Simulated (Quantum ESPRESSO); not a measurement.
# ordered Ga(1-x)In(x)P in the cubic cell, stepped through the share x of In, part 4 of 7

Wanted: a table for ordered Ga(1-x)In(x)P in the cubic cell against the share x of In, and what can be fitted to it.

Quantum ESPRESSO 7.5; plane-wave DFT, LDA, GBRV ultrasoft pseudopotentials.

So far. Step 2 (Relaxing cell and ions, 0):  The last row is no step: it is a fresh SCF in the final cell with a new plane-wave basis, +2 meV from the row before.

## 5. Variable-cell relaxation, 0.25

System of this step: Ga(1-x)In(x)P, x = 1/4, cubic cell. The structure is cubic, space group P-43m (No. 215). The conventional cell has a = 5.521 Å, b = 5.521 Å, c = 5.521 Å, α = 90.00°, β = 90.00°, γ = 90.00°. In has 4 P at 2.39 Å nearest. Ga has 4 P at 2.39 Å nearest. Nearest to P lie 1 In at 2.39 Å and 3 Ga at 2.39 Å. Farther neighbours are not listed.

Contents of m1.relax.in:

```
&control
  prefix = 'm1.relax'
  outdir = './out'
  pseudo_dir = './pseudo'
  nstep = 60
  forc_conv_thr = 0.0004
  calculation = 'vc-relax'
/
&system
  ibrav = 0
  nat = 8
  ntyp = 3
  ecutwfc = 50
  ecutrho = 250
  occupations = 'fixed'
/
&electrons
  conv_thr = 1e-10
  mixing_beta = 0.6
  electron_maxstep = 120
/
&ions
/
&cell
  cell_dofree = 'xyz'
  press_conv_thr = 0.3
/
ATOMIC_SPECIES
  In  114.8180  in_lda_v1.4.uspp.F.UPF
  Ga  69.7230  ga_lda_v1.4.uspp.F.UPF
  P   30.9738  p_lda_v1.5.uspp.F.UPF
CELL_PARAMETERS angstrom
  5.52129500000000 0.00000000000000 0.00000000000000
  0.00000000000000 5.52129500000000 0.00000000000000
  0.00000000000000 0.00000000000000 5.52129500000000
ATOMIC_POSITIONS crystal
  In  0.000000000000 0.000000000000 0.000000000000
  Ga  0.500000000000 0.500000000000 0.000000000000
  Ga  0.500000000000 0.000000000000 0.500000000000
  Ga  0.000000000000 0.500000000000 0.500000000000
  P   0.250000000000 0.250000000000 0.250000000000
  P   0.750000000000 0.750000000000 0.250000000000
  P   0.750000000000 0.250000000000 0.750000000000
  P   0.250000000000 0.750000000000 0.750000000000
K_POINTS automatic
  4 4 4 0 0 0
```

Run with:

```
$ OMP_NUM_THREADS=1 mpirun -n 4 pw.x -nk 4 -in m1.relax.in > m1.relax.out
```

The log of the run:

```text
[banner, memory and clock lines left out]
Program PWSCF v.7.5 starts
[...]
Message from routine setup:
[...]
number of electrons       =        90.00
     number of Kohn-Sham states=           45
     kinetic-energy cutoff     =      50.0000  Ry
     charge density cutoff     =     250.0000  Ry
[...]
number of k points=    10
[...]
Dense  grid:    75925 G-vectors     FFT dimensions: (  54,  54,  54)
[...]
Starting wfcs are   61 randomized atomic wfcs
[...]
estimated scf accuracy    <      65.81816742 Ry
[...]
estimated scf accuracy    <      67.50765451 Ry
[...]
estimated scf accuracy    <       6.96577859 Ry
[...]
estimated scf accuracy    <       2.81942394 Ry
[...]
estimated scf accuracy    <       0.64902924 Ry
[...]
estimated scf accuracy    <       0.10643167 Ry
[...]
estimated scf accuracy    <       0.03129613 Ry
[...]
estimated scf accuracy    <       0.00475115 Ry
[...]
estimated scf accuracy    <       0.00033478 Ry
[...]
estimated scf accuracy    <       0.00014086 Ry
[...]
estimated scf accuracy    <       0.00000319 Ry
[...]
estimated scf accuracy    <       0.00000049 Ry
[...]
estimated scf accuracy    <       0.00000061 Ry
[...]
estimated scf accuracy    <          1.8E-09 Ry
[...]
estimated scf accuracy    <       0.00000001 Ry
[...]
estimated scf accuracy    <          1.4E-10 Ry
[...]
highest occupied level (ev):     7.5542
!    total energy              =   -1440.46065229 Ry
     estimated scf accuracy    <          1.2E-11 Ry
[...]
one-electron contribution =   -1262.03044082 Ry
     hartree contribution      =     667.73631966 Ry
     xc contribution           =    -204.28937792 Ry
     ewald contribution        =    -641.87715320 Ry
     convergence has been achieved in  17 iterations
[...]
Total force =     0.123929     Total SCF correction =     0.000005
[...]
estimated scf accuracy    <       0.00041211 Ry
[...]
estimated scf accuracy    <       0.00015278 Ry
[...]
estimated scf accuracy    <       0.00000868 Ry
[...]
estimated scf accuracy    <       0.00000155 Ry
[...]
estimated scf accuracy    <       0.00000019 Ry
[...]
estimated scf accuracy    <       0.00000002 Ry
[...]
estimated scf accuracy    <          7.0E-09 Ry
[...]
highest occupied level (ev):     7.5551
!    total energy              =   -1440.47320620 Ry
     estimated scf accuracy    <          9.3E-11 Ry
[...]
one-electron contribution =   -1262.96460543 Ry
     hartree contribution      =     668.23341990 Ry
     xc contribution           =    -204.28540877 Ry
     ewald contribution        =    -641.45661189 Ry
     convergence has been achieved in   8 iterations
[...]
Total force =     0.078755     Total SCF correction =     0.000015
[...]
estimated scf accuracy    <       0.00086608 Ry
[...]
estimated scf accuracy    <       0.00029338 Ry
[...]
estimated scf accuracy    <       0.00001787 Ry
[...]
estimated scf accuracy    <       0.00000268 Ry
[...]
estimated scf accuracy    <       0.00000037 Ry
[...]
estimated scf accuracy    <       0.00000010 Ry
[...]
estimated scf accuracy    <       0.00000002 Ry
[...]
estimated scf accuracy    <          6.0E-10 Ry
[...]
highest occupied level (ev):     7.6209
!    total energy              =   -1440.48224793 Ry
     estimated scf accuracy    <          1.4E-11 Ry
[...]
one-electron contribution =   -1262.77189898 Ry
     hartree contribution      =     668.36023929 Ry
     xc contribution           =    -204.30530729 Ry
     ewald contribution        =    -641.76528095 Ry
     convergence has been achieved in   9 iterations
[...]
Total force =     0.017404     Total SCF correction =     0.000005
[...]
estimated scf accuracy    <       0.00008047 Ry
[...]
estimated scf accuracy    <       0.00003103 Ry
[...]
estimated scf accuracy    <       0.00000163 Ry
[...]
estimated scf accuracy    <       0.00000025 Ry
[...]
estimated scf accuracy    <       0.00000003 Ry
[...]
estimated scf accuracy    <          4.4E-09 Ry
[...]
estimated scf accuracy    <          1.7E-09 Ry
[...]
estimated scf accuracy    <          2.4E-11 Ry
[...]
highest occupied level (ev):     7.6657
!    total energy              =   -1440.48281333 Ry
     estimated scf accuracy    <          9.1E-13 Ry
[...]
one-electron contribution =   -1262.07224810 Ry
     hartree contribution      =     668.14844014 Ry
     xc contribution           =    -204.32075722 Ry
     ewald contribution        =    -642.23824815 Ry
     convergence has been achieved in   9 iterations
[...]
Total force =     0.000438     Total SCF correction =     0.000001
[...]
estimated scf accuracy    <       0.00000064 Ry
[...]
estimated scf accuracy    <       0.00000029 Ry
[...]
estimated scf accuracy    <          6.7E-09 Ry
[...]
estimated scf accuracy    <          1.7E-09 Ry
[...]
estimated scf accuracy    <          8.1E-11 Ry
[...]
estimated scf accuracy    <          7.4E-12 Ry
[...]
highest occupied level (ev):     7.6785
!    total energy              =   -1440.48282222 Ry
     estimated scf accuracy    <          5.0E-13 Ry
[...]
one-electron contribution =   -1261.75805390 Ry
     hartree contribution      =     668.02981066 Ry
     xc contribution           =    -204.32530218 Ry
     ewald contribution        =    -642.42927679 Ry
     convergence has been achieved in   7 iterations
[...]
Total force =     0.000409     Total SCF correction =     0.000000
[...]
estimated scf accuracy    <       0.00000020 Ry
[...]
estimated scf accuracy    <       0.00000007 Ry
[...]
estimated scf accuracy    <          1.6E-09 Ry
[...]
estimated scf accuracy    <          1.5E-10 Ry
[...]
estimated scf accuracy    <          2.5E-11 Ry
[...]
estimated scf accuracy    <          2.4E-12 Ry
[...]
highest occupied level (ev):     7.6890
!    total energy              =   -1440.48282500 Ry
     estimated scf accuracy    <          3.2E-13 Ry
[...]
one-electron contribution =   -1261.47869360 Ry
     hartree contribution      =     667.92121998 Ry
     xc contribution           =    -204.32901138 Ry
     ewald contribution        =    -642.59634000 Ry
     convergence has been achieved in   7 iterations
[...]
Total force =     0.000281     Total SCF correction =     0.000001
[...]
number of electrons       =        90.00
     number of Kohn-Sham states=           45
     kinetic-energy cutoff     =      50.0000  Ry
     charge density cutoff     =     250.0000  Ry
[...]
number of k points=    10
[...]
Dense  grid:    74773 G-vectors     FFT dimensions: (  54,  54,  54)
[...]
Starting wfcs are   61 randomized atomic wfcs
[...]
estimated scf accuracy    <      80.16005911 Ry
[...]
estimated scf accuracy    <      84.89317518 Ry
[...]
estimated scf accuracy    <       9.65489965 Ry
[...]
estimated scf accuracy    <       4.18276286 Ry
[...]
estimated scf accuracy    <       1.06155855 Ry
[...]
estimated scf accuracy    <       0.25509704 Ry
[...]
estimated scf accuracy    <       0.13873932 Ry
[...]
estimated scf accuracy    <       0.01609071 Ry
[...]
estimated scf accuracy    <       0.00034472 Ry
[...]
estimated scf accuracy    <       0.00013785 Ry
[...]
estimated scf accuracy    <       0.00000790 Ry
[...]
estimated scf accuracy    <       0.00000739 Ry
[...]
estimated scf accuracy    <       0.00000031 Ry
[...]
estimated scf accuracy    <       0.00000009 Ry
[...]
estimated scf accuracy    <       0.00000001 Ry
[...]
estimated scf accuracy    <          8.9E-10 Ry
[...]
estimated scf accuracy    <          1.8E-11 Ry
[...]
estimated scf accuracy    <          2.5E-11 Ry
[...]
estimated scf accuracy    <          1.4E-12 Ry
[...]
highest occupied level (ev):     7.6890
!    total energy              =   -1440.48268965 Ry
     estimated scf accuracy    <          4.4E-13 Ry
[...]
one-electron contribution =   -1261.47856691 Ry
     hartree contribution      =     667.92122958 Ry
     xc contribution           =    -204.32901232 Ry
     ewald contribution        =    -642.59634000 Ry
     convergence has been achieved in  20 iterations
[...]
Total force =     0.000280     Total SCF correction =     0.000001
[...]
```

Run time: 3.8 min. Hardware: 4 MPI ranks of Arm Neoverse V1, shared host; peak memory 0.68 GiB; 15 min of CPU time.

Step by step:

| step | energy less that of the first step (eV) | largest force (eV/Å) | volume (Å³) |
| --- | --- | --- | --- |
| 1 | 0.0000 | 1.5932 | 168.32 |
| 2 | -0.1708 | 1.0124 | 168.19 |
| 3 | -0.2938 | 0.2237 | 167.21 |
| 4 | -0.3015 | 0.0056 | 166.60 |
| 5 | -0.3016 | 0.0053 | 166.44 |
| 6 | -0.3017 | 0.0036 | 166.31 |
| 7 | -0.2998 | 0.0036 | 166.31 |

| conventional cell, symmetrised | before | after | change |
| --- | --- | --- | --- |
| a (Å) | 5.521 | 5.499 | -0.4 % |
| b (Å) | 5.521 | 5.499 | -0.4 % |
| c (Å) | 5.521 | 5.499 | -0.4 % |
| volume (Å³/atom) | 21.04 | 20.79 | -1.2 % |

The atoms that moved most (Å, as changes of fractional coordinates times the final cell):

| atom | dx | dy | dz | length |
| --- | --- | --- | --- | --- |
| P8 | 0.056 | -0.056 | -0.056 | 0.097 |
| P7 | -0.056 | 0.056 | -0.056 | 0.097 |
| P6 | -0.056 | -0.056 | 0.056 | 0.097 |
| P5 | 0.056 | 0.056 | 0.056 | 0.097 |

 The last row is no step: it is a fresh SCF in the final cell with a new plane-wave basis, +2 meV from the row before.

This step gave:

```
free energy                    : -19598.7654 eV
valence top, on the run's zero : 7.689 eV
```

## 6. Ground state, 0.25

Contents of m1.scf.in:

```
&control
  prefix = 'm1.scf'
  outdir = './out'
  pseudo_dir = './pseudo'
  calculation = 'scf'
  tprnfor = .true.
/
&system
  ibrav = 0
  nat = 8
  ntyp = 3
  ecutwfc = 40
  ecutrho = 200
  occupations = 'fixed'
  nbnd = 49
/
&electrons
  conv_thr = 1e-09
  mixing_beta = 0.6
  electron_maxstep = 120
/
ATOMIC_SPECIES
  In  114.8180  in_lda_v1.4.uspp.F.UPF
  Ga  69.7230  ga_lda_v1.4.uspp.F.UPF
  P   30.9738  p_lda_v1.5.uspp.F.UPF
CELL_PARAMETERS angstrom
  5.49933556400000 0.00000000000000 0.00000000000000
  0.00000000000000 5.49933556400000 0.00000000000000
  0.00000000000000 0.00000000000000 5.49933556400000
ATOMIC_POSITIONS crystal
  In  0.000000000000 0.000000000000 0.000000000000
  Ga  0.500000000000 0.500000000000 0.000000000000
  Ga  0.500000000000 0.000000000000 0.500000000000
  Ga  0.000000000000 0.500000000000 0.500000000000
  P   0.260172160000 0.260172160000 0.260172160000
  P   0.739827840000 0.739827840000 0.260172160000
  P   0.739827840000 0.260172160000 0.739827840000
  P   0.260172160000 0.739827840000 0.739827840000
K_POINTS automatic
  6 6 6 0 0 0
```

Run with:

```
$ OMP_NUM_THREADS=1 mpirun -n 4 pw.x -nk 4 -in m1.scf.in > m1.scf.out
```

The log of the run:

```text
[banner, memory and clock lines left out]
Program PWSCF v.7.5 starts
[...]
Message from routine setup:
[...]
number of electrons       =        90.00
     number of Kohn-Sham states=           49
     kinetic-energy cutoff     =      40.0000  Ry
     charge density cutoff     =     200.0000  Ry
[...]
number of k points=    20
[...]
Dense  grid:    53715 G-vectors     FFT dimensions: (  48,  48,  48)
[...]
Starting wfcs are   61 randomized atomic wfcs
[...]
estimated scf accuracy    <      70.05459177 Ry
[...]
estimated scf accuracy    <      73.30930777 Ry
[...]
estimated scf accuracy    <       7.84255750 Ry
[...]
estimated scf accuracy    <       3.22924748 Ry
[...]
estimated scf accuracy    <       1.00769219 Ry
[...]
estimated scf accuracy    <       0.18572894 Ry
[...]
estimated scf accuracy    <       0.00989021 Ry
[...]
estimated scf accuracy    <       0.00714572 Ry
[...]
estimated scf accuracy    <       0.00182485 Ry
[...]
estimated scf accuracy    <       0.00004095 Ry
[...]
estimated scf accuracy    <       0.00001011 Ry
[...]
estimated scf accuracy    <       0.00000090 Ry
[...]
estimated scf accuracy    <       0.00000004 Ry
[...]
estimated scf accuracy    <       0.00000004 Ry
[...]
estimated scf accuracy    <          3.9E-09 Ry
[...]
highest occupied, lowest unoccupied level (ev):     7.6877    8.8603
!    total energy              =   -1440.47195407 Ry
     estimated scf accuracy    <          2.1E-10 Ry
[...]
one-electron contribution =   -1261.48009042 Ry
     hartree contribution      =     667.93516360 Ry
     xc contribution           =    -204.33068725 Ry
     ewald contribution        =    -642.59633999 Ry
     convergence has been achieved in  16 iterations
[...]
Total force =     0.000368     Total SCF correction =     0.000023
[...]
```

It took 54 s on 4 MPI ranks; peak memory 0.51 GiB; 3.6 min of CPU time.

Numbers from this step:

| Property | Result |
| --- | --- |
| free energy | -19598.6194 eV |
| valence top, on the run's zero | 7.688 eV |
| conduction bottom, on the run's zero | 8.860 eV |
| gap by band count | 1.173 eV |

## 7. Complex band structure, 0.25

Contents of m1.cbs.in:

```
&inputcond
  outdir = './out'
  prefixl = 'm1.scf'
  band_file = 'm1.cbs'
  ikind = 0
  ewind = 4.0
  epsproj = 1e-05
  nz1 = 7
  energy0 = 3.5
  denergy = -0.1
/
3
  0.00000000 0.00000000 1.00000000
  0.50000000 0.00000000 1.00000000
  0.50000000 0.50000000 1.00000000
46
```

Run with:

```
$ OMP_NUM_THREADS=1 mpirun -n 4 pwcond.x -in m1.cbs.in > m1.cbs.out
```

The log of the run:

```text
[banner, memory and clock lines left out]
Program PWCOND v.7.5 starts

          URL

     ./out/m1.scf.save/

     IMPORTANT: XC functional enforced from input :
     Exchange-correlation= PZ
                           (   1   1   0   0   0   0   0)
     Any further DFT definition will be discarded
     Please, verify this is what you really want

     Check: negative core charge=   -0.000001
     Reading collected, re-writing distributed wavefunctions

===== INPUT FILE containing the left lead =====

     GEOMETRY:

     lattice parameter (alat)  =      10.3922  a.u.
[...]
Nchannels of the left tip =            3
 Right moving states:
   k1(2pi/a)   k2(2pi/a)   E-Ef (eV)
   0.1646169   0.0000000  -1.0000000
   0.1646169   0.0000000  -1.0000000
   0.4190509   0.0000000  -1.0000000
 Left moving states:
   k1(2pi/a)   k2(2pi/a)   E-Ef (eV)
  -0.1646169   0.0000000  -1.0000000
  -0.1646169   0.0000000  -1.0000000
  -0.4190509   0.0000000  -1.0000000

Note: The following floating-point exceptions are signalling: IEEE_UNDERFLOW_FLAG
Note: The following floating-point exceptions are signalling: IEEE_UNDERFLOW_FLAG
Note: The following floating-point exceptions are signalling: IEEE_UNDERFLOW_FLAG
Note: The following floating-point exceptions are signalling: IEEE_UNDERFLOW_FLAG
```

Elapsed: 31 min, on 4 MPI ranks; peak memory 0.71 GiB.

K across = (0, 0) in the cell's reciprocal vectors; values within 0.0025 1/Å of each other count once, columns are sorted by size at each energy, a dash where no further value was kept. Im kz of the slowest decaying states against energy, zero at the highest filled level of the SCF mesh:

| energy (eV) | decay 1 (Å⁻¹) | decay 2 (Å⁻¹) | decay 3 (Å⁻¹) |
| --- | --- | --- | --- |
| -1.00 | 0.277 | 0.291 | 0.326 |
| -0.90 | 0.278 | 0.29 | 0.326 |
| -0.80 | 0.278 | 0.289 | 0.326 |
| -0.60 | 0.277 | 0.284 | 0.324 |
| -0.50 | 0.275 | 0.28 | 0.322 |
| -0.40 | 0.273 | 0.276 | 0.32 |
| -0.30 | 0.271 | 0.317 | 0.665 |
| -0.10 | 0.259 | 0.264 | 0.31 |
| 0.00 | 0.007 | 0.01 | 0.251 |
| 0.10 | 0.049 | 0.107 | 0.24 |
| 0.20 | 0.066 | 0.154 | 0.226 |
| 0.30 | 0.077 | 0.2 | 0.243 |
| 0.50 | 0.089 | 0.212 | 0.229 |
| 0.60 | 0.09 | 0.214 | 0.221 |
| 0.70 | 0.09 | 0.212 | 0.215 |
| 0.80 | 0.087 | 0.203 | 0.215 |
| 0.90 | 0.08 | 0.193 | 0.213 |
| 1.10 | 0.047 | 0.171 | 0.177 |
| 1.20 | 0.15 | 0.159 | 0.207 |
| 1.30 | 0.121 | 0.147 | 0.193 |
| 1.40 | 0.087 | 0.134 | 0.148 |
| 1.60 | 0.088 | 0.115 | 0.137 |
| 1.70 | 0.073 | 0.104 | 0.111 |
| 1.80 | 0.041 | 0.074 | 0.272 |
| 1.90 | 0.272 | 1.31 | 1.59 |
| 2.00 | 0.272 | 1.31 | 1.59 |
| 2.20 | 0.269 | 1.29 | 1.57 |
| 2.30 | 0.266 | 1.28 | 1.57 |
| 2.40 | 0.262 | 1.27 | 1.56 |
| 2.50 | 0.052 | 0.258 | 1.27 |
| 2.60 | 0.067 | 0.253 | 1.26 |
| 2.80 | 0.066 | 0.24 | 1.24 |
| 2.90 | 0.048 | 0.232 | 1.23 |
| 3.00 | 0.223 | 1.23 | 1.52 |
| 3.10 | 0.021 | 0.213 | 1.22 |
| 3.30 | 0.188 | 1.2 | 1.50 |
| 3.40 | 0.04 | 0.173 | 1.19 |
| 3.50 | 0.052 | 0.155 | 1.18 |

(Part 4 of 7 ends here.)

[Logs are printed without paths, hosts, clocks, repeated set-up lines and the standing remarks that a program may print on its own settings, such as how far it seeks lower states.]

[Hosts, paths, dates, database ids (printed as entryN), source tags and the programs' standing remarks are cut or masked in the printed files.]

[Maps of the electrostatic potential energy from the unnamed code leave out the sawtooth potential of an applied field or a dipole correction, so their vacuum need not be flat; planar profiles and work functions include it.]
